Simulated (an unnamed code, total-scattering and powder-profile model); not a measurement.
# Reading a pair distribution function

The sample is crystalline NaMnBr3. G(r) = 4πr[ρ(r) − ρ₀] is calculated in real space: each pair gives a Gaussian of variance (Ui + Uj)(1 − δ₂/r² + Qbroad²r²) and weight bi bj/⟨b⟩², damped by exp(−(Qdamp r)²/2) and cut at Qmax. Settings: X-ray weights (bi = Z), Uiso Br 0.0058, Mn 0.0086, Na 0.0095 Å², Qmax 35 Å⁻¹, Qdamp 0.04 Å⁻¹, Qbroad 0.01 Å⁻¹, δ₂ 0 Å², r up to 10.0 Å.

r (Å), G (Å⁻²) and a bar from the least value:
```
     0.90      -0.40 #######
     1.00      -0.44 #######
     1.20      -0.53 #######
     1.30      -0.57 #######
     1.40      -0.62 #######
     1.60      -0.70 ######
     1.70      -0.75 ######
     1.80      -0.79 ######
     2.00      -0.88 ######
     2.10      -0.92 ######
     2.20      -0.96 ######
     2.40      -0.34 #######
     2.50       1.09 ###########
     2.60       2.19 ##############
     2.70       1.35 ############
     2.90      -1.09 #####
     3.00      -1.30 #####
     3.10      -1.36 ####
     3.30      -1.42 ####
     3.40      -1.18 #####
     3.50       0.56 ##########
     3.70       7.70 ##############################
     3.80       4.16 ####################
     3.90      -0.07 ########
     4.10      -1.76 ###
     4.20      -1.79 ###
     4.30      -1.69 ####
     4.50      -1.25 #####
     4.60      -1.39 ####
     4.70      -1.74 ###
     4.90      -2.03 ###
     5.00      -1.54 ####
     5.10       0.25 #########
     5.30       1.20 ############
     5.40      -1.09 #####
     5.50      -2.05 ###
     5.60      -1.57 ####
     5.80       3.07 #################
     5.90       2.58 ###############
     6.00      -0.20 ########
     6.20      -0.32 #######
     6.30       4.61 #####################
     6.40       7.79 ##############################
     6.60      -0.87 ######
     6.70      -2.59 #
     6.80      -2.87 
     7.00      -2.95 
     7.10      -2.76 #
     7.20      -1.48 ####
     7.40       3.01 #################
     7.50       0.55 ##########
     7.60      -1.42 ####
     7.80       1.86 #############
     7.90       1.28 ############
     8.00      -0.76 ######
     8.20       3.65 ##################
     8.30       3.94 ###################
     8.40       0.12 #########
     8.50      -2.27 ##
     8.70      -2.56 #
     8.80      -2.72 #
     8.90      -2.05 ###
     9.10      -0.74 ######
     9.20      -1.84 ###
     9.30      -1.36 ####
     9.50      -0.48 #######
     9.60       1.30 ############
     9.70       7.12 ############################
     9.90       2.53 ###############
    10.00      -2.52 #
```

**Question.** Assign the peaks at low r and give the coordination.

| maximum (Å) | G (Å⁻²) | heaviest pairs near it |
| --- | --- | --- |
| 2.61 | 2.2 | Br–Mn 2.611 Å, 2 per Br on average |
| 3.69 | 7.7 | Br–Br 3.692 Å, 8 per Br on average; Br–Na 3.692 Å, 4 per Br on average |

Weights bi bj/⟨b⟩² an atom pair: Br–Br 1.54, Br–Mn 1.10, Br–Na 0.48, Mn–Mn 0.79, Mn–Na 0.35, Na–Na 0.15.

Below the shortest distance G follows −4πρ₀r with ρ₀ = 0.0351 Å⁻³, a slope of -0.441 Å⁻³. The cut at Qmax adds ripples of period 2π/Qmax = 0.18 Å.

The structure:

Space group Pm-3m (no. 221), a = 5.2217 Å.

| site | atom | x | y | z |
| --- | --- | --- | --- | --- |
| 3c | Br | 0 | 1/2 | 1/2 |
| 1b | Mn | 1/2 | 1/2 | 1/2 |
| 1a | Na | 0 | 0 | 0 |

The structure is made up (other elements in a known structure type) and was relaxed with DFT (PBEsol) in that symmetry; it need not be stable.

The run (unnamed code, cell relaxation, PBEsol, spin-polarised, NaMnBr3, 5 atoms, k-mesh 5×5×5, cutoff 420 eV) took 7.7 s on 4 threads of Arm Neoverse V2, shared host.

[Logs are printed without paths, hosts, clocks, repeated set-up lines and the standing remarks that a program may print on its own settings, such as how far it seeks lower states.]

[A formula made up here can match a known compound.]
